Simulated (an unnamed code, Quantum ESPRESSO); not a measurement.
# Mode couplings of LaS (Fm-3m) in a second program

Wanted: phonons, linewidths and couplings of LaS (Fm-3m) from a second program.

Method: DFT PBEsol, scalar-relativistic, plane waves, PAW, in the first sound run; inputs show where later runs differ, in the unnamed code and Quantum ESPRESSO 7.5.

### 1. The starting structure

Symmetry: Fm-3m, No. 225, cubic system. The conventional cell has a = 5.854 Å, b = 5.854 Å, c = 5.854 Å, α = 90.00°, β = 90.00°, γ = 90.00°. La has 6 S at 2.93 Å nearest. S has 6 La at 2.93 Å nearest. Farther neighbours and most contacts between anions are not listed.

### 2. Relaxation

Lattice constant and positions set the bands and the force constants, so the cell is relaxed first.

Input file input.yaml:

```yaml
crystal:
  lattice:
    - [0.0, 2.927, 2.927]
    - [2.927, 0.0, 2.927]
    - [2.927, 2.927, 0.0]
  atoms:
    - { symbol: La, position: [0.0, 0.0, 0.0] }
    - { symbol: S, position: [0.5, 0.5, 0.5] }
kpoints:
  mp_grid: { grid: [10, 10, 10] }
hamiltonian:
  xc: pbesol
scf:
  occupations: { method: gaussian, width: 0.1 }
output:
  forces: true
  stress: true
  eigenvalues: true
relax:
  adjacent_minimum: "off"
  f_tol: 0.005
  max_steps: 80
  cell: { stress_tol: 0.05 }
```

Launch:

```
$ dft run input.yaml --threads 4 --pin off --max-ram 8192MiB --backend cpu --events-out ev --progress --plain --runs-dir out
```

Numbers of over 12 decimals in the logs are rounded to 6 here.

The program printed:

```text
[the first part of the log is left out]
  E_xc         = -236.125413
  E_vxc        = -236.849043  (∫ρ·V_xc dr)
  E_paw        = -5913.798859  (= ΣΔE_a)
  E_vpaw       = -70.988518  (= ΣTr[D̂ρ^β])
  E_aug_tail   = 0.000002  (compensation charges beyond the density's cutoff)
  E_ewald      = -1071.068989
  E_core_change = 0.231459  (= ΣΔE_core)
  E_smearing   = -0.004682  (= −TS)
  E_closure    = -0.000000  (closes the sum)
  Σ components = -7050.653542   (vs F -7050.653542, Δ=0.00e0)
--- Forces (eV/Å), atoms counted from 1 ---
  atom   1  La    -0.00000000     0.00000000     0.00000000
  atom   2  S      0.00000000    -0.00000000     0.00000000
  max |Σ_I F_I| component: 7.82e-30 eV/Å
--- Stress (GPa, compression-positive) ---
       -0.003101      -0.000000      -0.000000
       -0.000000      -0.003101      -0.000000
       -0.000000      -0.000000      -0.003101
  P = ⅓ Tr σ = -0.0031 GPa (-0.031 kbar)
--- Band table (eV; the first three rows and the last of 47) ---
  k-point 0: bands = ["-21.0152", "-4.5036", "-4.5036", "-4.5036", "-1.9871", "8.6842", "8.6842", "8.6842", "12.0791", "12.0791", "12.0791", "13.0871", "13.0871"]
  k-point 1: bands = ["-21.0069", "-4.6960", "-4.5097", "-4.5097", "-1.7699", "8.3287", "8.4656", "8.4656", "12.0268", "12.2277", "12.2277", "13.3245", "13.3245"]
  k-point 2: bands = ["-20.9851", "-5.1021", "-4.5254", "-4.5254", "-1.2955", "7.5726", "7.9988", "7.9988", "12.0558", "12.6184", "12.6184", "13.6528", "13.6528"]
  k-point 46: bands = ["-20.9002", "-5.1223", "-5.0517", "-4.9781", "-1.3070", "7.2880", "8.2267", "8.2487", "11.7228", "12.9392", "13.7249", "13.7666", "13.8040"]
--- Relaxed structure (4 steps of the walk, 3 accepted, 1 SCFs on fresh bases) ---
  F+E_penalty+E_count = -7050.65354156 eV   max|allowed force component| = 4.766e-30 eV/Å   (the final SCF, on the basis selected at the relaxed cell)
  cell:  # Å, volume = 48.9208 Å³
    - [0, 2.902828, 2.902828]
    - [2.902828, 0, 2.902828]
    - [2.902828, 2.902828, 0]
  atoms:
    - { symbol: La, position: [0, 0, 0] }
    - { symbol: S, position: [0.5, 0.5, 0.5] }
```

The job ended after 2.7 s (4 threads of Arm Neoverse V2, shared host; peak memory 0.38 GiB).

This run has no spin polarisation although its electron count is odd.

Relaxation path:

| step | energy less that of the first step (eV) | largest force component (eV/Å) | pressure (GPa) | volume (Å³) |
| --- | --- | --- | --- | --- |
| 1 | 0.0000 | 0.0000 | -2.11 | 50.15 |
| 2 | 0.0067 | 0.0000 | 3.16 | 47.34 |
| 3 | -0.0083 | 0.0000 | -0.13 | 48.99 |
| 4 | -0.0083 | 0.0000 | 0.00 | 48.92 |
| 5 | -0.0083 | 0.0000 | 0.00 | 48.92 |

The log counts 1 steps on a newly chosen plane-wave basis, not all of them marked here; energy and pressure can jump at such steps. Relaxation step 2 was tried and not accepted.

| conventional cell, symmetrised | before | after | change |
| --- | --- | --- | --- |
| a (Å) | 5.854 | 5.806 | -0.8 % |
| b (Å) | 5.854 | 5.806 | -0.8 % |
| c (Å) | 5.854 | 5.806 | -0.8 % |
| volume (Å³/atom) | 25.08 | 24.46 | -2.5 % |

Final coordinates:

```cif
data_structure
_symmetry_space_group_name_H-M 'P 1'
_symmetry_Int_Tables_number 1
_cell_length_a 4.1052
_cell_length_b 4.1052
_cell_length_c 4.1052
_cell_angle_alpha 60.000
_cell_angle_beta 60.000
_cell_angle_gamma 60.000
_cell_volume 48.92
loop_
_atom_site_label
_atom_site_type_symbol
_atom_site_fract_x
_atom_site_fract_y
_atom_site_fract_z
_atom_site_occupancy
La1 La 0.00000 0.00000 0.00000 1
S2 S 0.50000 0.50000 0.50000 1
```

This step gave:

| Property | Result |
| --- | --- |
| pressure | -0.003101 GPa |
| volume per atom | 24.46 Å³ |
| metallic on mesh | yes |
| gap on the k-mesh | 0 eV |

The largest force is now zero by symmetry and the largest stress component 0.0031 GPa.

### 3. Ground state with pw.x

ph.x needs a tightly converged ground state on the same k mesh; the cell is that of the step before.

This step: DFT PBEsol, scalar-relativistic, plane waves, GBRV ultrasoft pseudopotentials (Quantum ESPRESSO 7.5).

Input file pw.in:

```
 &control
    calculation='scf',
    prefix='x',
    outdir='./tmp',
    pseudo_dir='./pseudo',
    tprnfor=.true.,
    tstress=.true.,
 /
 &system
    ibrav=0,
    nat=2,
    ntyp=2,
    ecutwfc=45.0,
    ecutrho=360.0,
    occupations='smearing',
    smearing='mv',
    degauss=0.01469973,
    nbnd=18,
 /
 &electrons
    conv_thr=1.0d-11,
    mixing_beta=0.5,
 /
ATOMIC_SPECIES
 La    138.9055  La.upf
 S      32.0600  S.upf
CELL_PARAMETERS angstrom
     0.000000000    2.902827545    2.902827545
     2.902827545    0.000000000    2.902827545
     2.902827545    2.902827545    0.000000000
ATOMIC_POSITIONS crystal
 La     0.000000000   0.000000000   0.000000000
 S      0.500000000   0.500000000   0.500000000
K_POINTS automatic
 6 6 6 0 0 0
```

Launch:

```
$ OMP_NUM_THREADS=1 mpirun -n 4 pw.x -nk 4 -in pw.in > pw.x.log
```

The program printed:

```text
Program PWSCF v.7.5

     This program is part of the open-source Quantum ESPRESSO suite
     for quantum simulation of materials; please cite
         "P. Giannozzi et al., J. Phys.:Condens. Matter 21 395502 (2009);
         "P. Giannozzi et al., J. Phys.:Condens. Matter 29 465901 (2017);
         "P. Giannozzi et al., J. Chem. Phys. 152 154105 (2020);
     in publications or presentations arising from this work. More details at

     Message from routine setup:
     using ibrav=0 with symmetry is DISCOURAGED, use correct ibrav instead

     G-vector sticks info
     --------------------
     sticks:   dense  smooth     PW     G-vecs:    dense   smooth      PW
     Sum        1495     745    223                38157    13539    2229

     Using Slab Decomposition

     bravais-lattice index     =            0
     lattice parameter (alat)  =       7.7577  a.u.
     unit-cell volume          =     330.1340 (a.u.)^3
     number of atoms/cell      =            2
     number of atomic types    =            2
     number of electrons       =        17.00
     number of Kohn-Sham states=           18
     kinetic-energy cutoff     =      45.0000  Ry
     charge density cutoff     =     360.0000  Ry
     scf convergence threshold =      1.0E-11
     mixing beta               =       0.5000
     number of iterations used =            8  plain     mixing
     Exchange-correlation= SLA  PW   PSX  PSC
                           (   1   4  10   8   0   0   0)

     celldm(1)=   7.757738  celldm(2)=   0.000000  celldm(3)=   0.000000
     celldm(4)=   0.000000  celldm(5)=   0.000000  celldm(6)=   0.000000

     crystal axes: (cart. coord. in units of alat)
               a(1) = (   0.000000   0.707107   0.707107 )
               a(2) = (   0.707107   0.000000   0.707107 )
               a(3) = (   0.707107   0.707107   0.000000 )

     reciprocal axes: (cart. coord. in units 2 pi/alat)
               b(1) = ( -0.707107  0.707107  0.707107 )
               b(2) = (  0.707107 -0.707107  0.707107 )
               b(3) = (  0.707107  0.707107 -0.707107 )

     PseudoPot. # 1 for La read from file:
     ./pseudo/La.upf
     Pseudo is Ultrasoft + core correction, Zval = 11.0
     Using radial grid of  995 points,  8 beta functions with:
                l(1) =   0
                l(2) =   0
                l(3) =   1
                l(4) =   1
                l(5) =   2
                l(6) =   2
                l(7) =   3
                l(8) =   3
     Q(r) pseudized with  8 coefficients,  rinner =    1.700   1.700   1.700
                                                       1.700   1.700   1.700
                                                       1.700

     PseudoPot. # 2 for S  read from file:
     ./pseudo/S.upf
     Pseudo is Ultrasoft + core correction, Zval =  6.0
     Using radial grid of  907 points,  6 beta functions with:
                l(1) =   0
                l(2) =   0
                l(3) =   1
                l(4) =   1
                l(5) =   2
                l(6) =   2
     Q(r) pseudized with  8 coefficients,  rinner =    1.300   1.300   1.300
                                                       1.300   1.300

     atomic species   valence    mass     pseudopotential
     La               11.00   138.90550     La( 1.00)
     S                 6.00    32.06000     S ( 1.00)

     48 Sym. Ops., with inversion, found

   Cartesian axes

     site n.     atom                  positions (alat units)
         1        La     tau(   1) = (   0.0000000   0.0000000   0.0000000  )
         2        S      tau(   2) = (   0.7071068   0.7071068   0.7071068  )

     number of k points=    16  Marzari-Vanderbilt smearing, width (Ry)=  0.0147
                       cart. coord. in units 2pi/alat
        k(    1) = (   0.0000000   0.0000000   0.0000000), wk =   0.0092593
        k(    2) = (   0.1178511   0.1178511  -0.1178511), wk =   0.0740741
        k(    3) = (   0.2357023   0.2357023  -0.2357023), wk =   0.0740741
        k(    4) = (  -0.3535534  -0.3535534   0.3535534), wk =   0.0370370
        k(    5) = (   0.2357023   0.0000000  -0.0000000), wk =   0.0555556
        k(    6) = (   0.3535534   0.1178511  -0.1178511), wk =   0.2222222
        k(    7) = (  -0.2357023  -0.4714045   0.4714045), wk =   0.2222222
        k(    8) = (  -0.1178511  -0.3535534   0.3535534), wk =   0.2222222
        k(    9) = (   0.0000000  -0.2357023   0.2357023), wk =   0.1111111
        k(   10) = (   0.4714045   0.0000000  -0.0000000), wk =   0.0555556
        k(   11) = (  -0.1178511  -0.5892557   0.5892557), wk =   0.2222222
        k(   12) = (  -0.0000000  -0.4714045   0.4714045), wk =   0.1111111
        k(   13) = (  -0.7071068   0.0000000   0.0000000), wk =   0.0277778
        k(   14) = (  -0.2357023  -0.4714045   0.7071068), wk =   0.2222222
        k(   15) = (  -0.1178511  -0.3535534   0.5892557), wk =   0.2222222
        k(   16) = (  -0.7071068   0.2357023   0.0000000), wk =   0.1111111

     Dense  grid:    38157 G-vectors     FFT dimensions: (  48,  48,  48)

     Smooth grid:    13539 G-vectors     FFT dimensions: (  36,  36,  36)

     Initial potential from superposition of free atoms

     starting charge      16.9706, renormalised to      17.0000

     negative rho (up, down):  7.535E-02 0.000E+00
     Starting wfcs are   24 randomized atomic wfcs

     Self-consistent Calculation

     iteration #  1     ecut=    45.00 Ry     beta= 0.50
     Davidson diagonalization with overlap
     ethr =  1.00E-02,  avg # of iterations =  2.0

     Threshold (ethr) on eigenvalues was too large:
     Diagonalizing with lowered threshold

     Davidson diagonalization with overlap
     ethr =  2.41E-04,  avg # of iterations =  4.0

     negative rho (up, down):  6.347E-02 0.000E+00

     total energy              =    -126.52051491 Ry
     estimated scf accuracy    <       0.04094644 Ry

     iteration #  2     ecut=    45.00 Ry     beta= 0.50
     Davidson diagonalization with overlap
     ethr =  2.41E-04,  avg # of iterations =  2.4

     negative rho (up, down):  5.657E-02 0.000E+00

     total energy              =    -126.53008137 Ry
     estimated scf accuracy    <       0.00551548 Ry

     iteration #  3     ecut=    45.00 Ry     beta= 0.50
     Davidson diagonalization with overlap
     ethr =  3.24E-05,  avg # of iterations =  3.2

     negative rho (up, down):  5.130E-02 0.000E+00

     total energy              =    -126.53070976 Ry
     estimated scf accuracy    <       0.00072451 Ry

     iteration #  4     ecut=    45.00 Ry     beta= 0.50
     Davidson diagonalization with overlap
     ethr =  4.26E-06,  avg # of iterations =  5.4

     negative rho (up, down):  5.067E-02 0.000E+00

     total energy              =    -126.53078303 Ry
     estimated scf accuracy    <       0.00011919 Ry

     iteration #  5     ecut=    45.00 Ry     beta= 0.50
     Davidson diagonalization with overlap
     ethr =  7.01E-07,  avg # of iterations =  2.5

     negative rho (up, down):  5.065E-02 0.000E+00

     total energy              =    -126.53081354 Ry
     estimated scf accuracy    <       0.00000118 Ry

     iteration #  6     ecut=    45.00 Ry     beta= 0.50
     Davidson diagonalization with overlap
     ethr =  6.92E-09,  avg # of iterations =  5.0

     negative rho (up, down):  5.059E-02 0.000E+00

     total energy              =    -126.53081547 Ry
     estimated scf accuracy    <       0.00000031 Ry

     iteration #  7     ecut=    45.00 Ry     beta= 0.50
     Davidson diagonalization with overlap
     ethr =  1.85E-09,  avg # of iterations =  3.4

     negative rho (up, down):  5.061E-02 0.000E+00

     total energy              =    -126.53081555 Ry
     estimated scf accuracy    <       0.00000040 Ry

     iteration #  8     ecut=    45.00 Ry     beta= 0.50
     Davidson diagonalization with overlap
     ethr =  1.85E-09,  avg # of iterations =  2.4

     negative rho (up, down):  5.061E-02 0.000E+00

     total energy              =    -126.53081563 Ry
     estimated scf accuracy    <          8.5E-10 Ry

     iteration #  9     ecut=    45.00 Ry     beta= 0.50
     Davidson diagonalization with overlap
     ethr =  5.02E-12,  avg # of iterations =  5.1

     negative rho (up, down):  5.061E-02 0.000E+00

     total energy              =    -126.53081563 Ry
     estimated scf accuracy    <          1.3E-09 Ry

     iteration # 10     ecut=    45.00 Ry     beta= 0.50
     Davidson diagonalization with overlap
     ethr =  5.02E-12,  avg # of iterations =  1.9

     negative rho (up, down):  5.061E-02 0.000E+00

     total energy              =    -126.53081563 Ry
     estimated scf accuracy    <          2.1E-10 Ry

     iteration # 11     ecut=    45.00 Ry     beta= 0.50
     Davidson diagonalization with overlap
     ethr =  1.22E-12,  avg # of iterations =  3.1

     negative rho (up, down):  5.061E-02 0.000E+00

     total energy              =    -126.53081563 Ry
     estimated scf accuracy    <          1.8E-11 Ry

     iteration # 12     ecut=    45.00 Ry     beta= 0.50
     Davidson diagonalization with overlap
     ethr =  1.06E-13,  avg # of iterations =  3.2

     negative rho (up, down):  5.061E-02 0.000E+00

     End of self-consistent calculation

          k = 0.0000 0.0000 0.0000 (  1687 PWs)   bands (ev):

   -20.9460  -4.3832  -4.3832  -4.3832  -1.8107   8.8735   8.8735   8.8735
    12.2497  12.2497  12.2497  13.2574  13.2574  13.6609  13.6981  14.4710
    14.4710  14.4710

          k = 0.1179 0.1179-0.1179 (  1687 PWs)   bands (ev):

   -20.9245  -4.8304  -4.3990  -4.3990  -1.2958   8.0197   8.3466   8.3466
    12.2219  12.6569  12.6569  13.8486  13.8486  14.0409  14.4754  14.5455
    14.5455  14.6557

          k = 0.2357 0.2357-0.2357 (  1670 PWs)   bands (ev):

   -20.8811  -5.4720  -4.4300  -4.4300  -0.4998   6.7807   7.6016   7.6016
    12.7190  13.5097  13.5097  14.2016  14.2016  14.3407  14.4841  14.8775
    14.8775  15.0134

          k =-0.3536-0.3536 0.3536 (  1694 PWs)   bands (ev):

   -20.8591  -5.7314  -4.4452  -4.4452  -0.1492   6.2604   7.3082   7.3082
    13.3818  13.8564  13.8564  14.2564  14.2564  14.4028  14.4884  14.9906
    15.4101  15.4101

          k = 0.2357 0.0000-0.0000 (  1700 PWs)   bands (ev):

   -20.9176  -4.8069  -4.4607  -4.4607  -1.2686   7.4652   8.7335   8.7335
    11.4400  13.1585  13.1585  13.4562  13.6639  14.0631  14.4941  14.5611
    14.5611  14.7105

          k = 0.3536 0.1179-0.1179 (  1680 PWs)   bands (ev):

   -20.8818  -5.2395  -4.5146  -4.5064  -0.8636   7.0190   8.1088   8.2671
    11.5163  13.6911  13.7874  13.9821  14.0628  14.2986  14.4641  14.6761
    15.0909  15.3515

          k =-0.2357-0.4714 0.4714 (  1689 PWs)   bands (ev):

   -20.8527  -5.5547  -4.5915  -4.5079  -0.5201   6.7872   7.6296   7.6426
    12.5657  13.7658  13.9146  14.1545  14.2046  14.3917  14.4370  14.8079
    15.4449  15.7480

          k =-0.1179-0.3536 0.3536 (  1690 PWs)   bands (ev):

   -20.8599  -5.5032  -4.6383  -4.4471  -0.4879   6.6534   7.4070   8.0171
    12.8882  13.5278  13.7405  14.0742  14.2532  14.3784  14.4314  15.0782
    15.0918  15.1931

          k = 0.0000-0.2357 0.2357 (  1684 PWs)   bands (ev):

[...]
14.7715  15.0568

          k = 0.4714 0.0000-0.0000 (  1680 PWs)   bands (ev):

[...]
14.7061  15.5006

          k =-0.1179-0.5893 0.5893 (  1683 PWs)   bands (ev):

[...]
15.7918  16.1469

          k =-0.0000-0.4714 0.4714 (  1676 PWs)   bands (ev):

[...]
15.5419  15.7138

          k =-0.7071 0.0000 0.0000 (  1692 PWs)   bands (ev):

   -20.8335  -5.1501  -4.6871  -4.6871  -1.7014   8.5005   8.8453   8.8453
    10.1198  14.0652  14.0857  14.2204  14.2204  14.3874  14.6431  14.7410
    14.7410  16.1449

          k =-0.2357-0.4714 0.7071 (  1678 PWs)   bands (ev):

   -20.8535  -5.3094  -4.7237  -4.5562  -0.8662   7.1753   7.7558   8.4178
    11.7484  13.8055  13.9380  13.9813  14.1969  14.3687  14.4061  14.8156
    15.2856  15.7382

          k =-0.1179-0.3536 0.5893 (  1688 PWs)   bands (ev):

   -20.8392  -5.3122  -4.8123  -4.6374  -0.8551   7.1351   8.0085   8.1357
    12.7466  12.8867  14.0513  14.1047  14.2186  14.3799  14.3898  14.9543
    14.9604  16.3556

          k =-0.7071 0.2357 0.0000 (  1678 PWs)   bands (ev):

   -20.8328  -5.0395  -4.8856  -4.8083  -1.2314   7.6741   8.4119   8.4664
    11.4840  13.5373  14.1142  14.1855  14.1968  14.3691  14.3836  14.8178
    15.4780  15.7607

     the Fermi energy is    12.2235 ev

!    total energy              =    -126.53081563 Ry
     estimated scf accuracy    <          2.9E-13 Ry
     smearing contrib. (-TS)   =      -0.00049184 Ry
     internal energy E=F+TS    =    -126.53032379 Ry

     The total energy is F=E-TS. E is the sum of the following terms:
     one-electron contribution =       1.29253963 Ry
     hartree contribution      =       8.33124350 Ry
     xc contribution           =     -57.43198822 Ry
     ewald contribution        =     -78.72211870 Ry

     convergence has been achieved in  12 iterations

     negative rho (up, down):  5.061E-02 0.000E+00

     Forces acting on atoms (cartesian axes, Ry/au):

     atom    1 type  1   force =     0.00000000    0.00000000   -0.00000000
     atom    2 type  2   force =    -0.00000000   -0.00000000    0.00000000

     Total force =     0.000000     Total SCF correction =     0.000000

     Computing stress (Cartesian axis) and pressure

     negative rho (up, down):  5.061E-02 0.000E+00
          total   stress  (Ry/bohr**3)                   (kbar)     P=       -0.77
  -0.00000521  -0.00000000  -0.00000000           -0.77       -0.00       -0.00
  -0.00000000  -0.00000521  -0.00000000           -0.00       -0.77       -0.00
  -0.00000000  -0.00000000  -0.00000521           -0.00       -0.00       -0.77

     Writing all to output data dir ./tmp/x.save/ :
     XML data file, charge density, pseudopotentials, collected wavefunctions

   JOB DONE.
```

Numbers from this step:

```yaml
pressure: -0.077 GPa
```

With these potentials, mesh and smearing the cell is at -0.077 GPa.

(Continued in part 2 of 5.)

[Logs are printed without paths, hosts, clocks, repeated set-up lines and the standing remarks that a program may print on its own settings, such as how far it seeks lower states.]

[Hosts, paths, dates, database ids (printed as entryN), source tags and the programs' standing remarks are cut or masked in the printed files.]
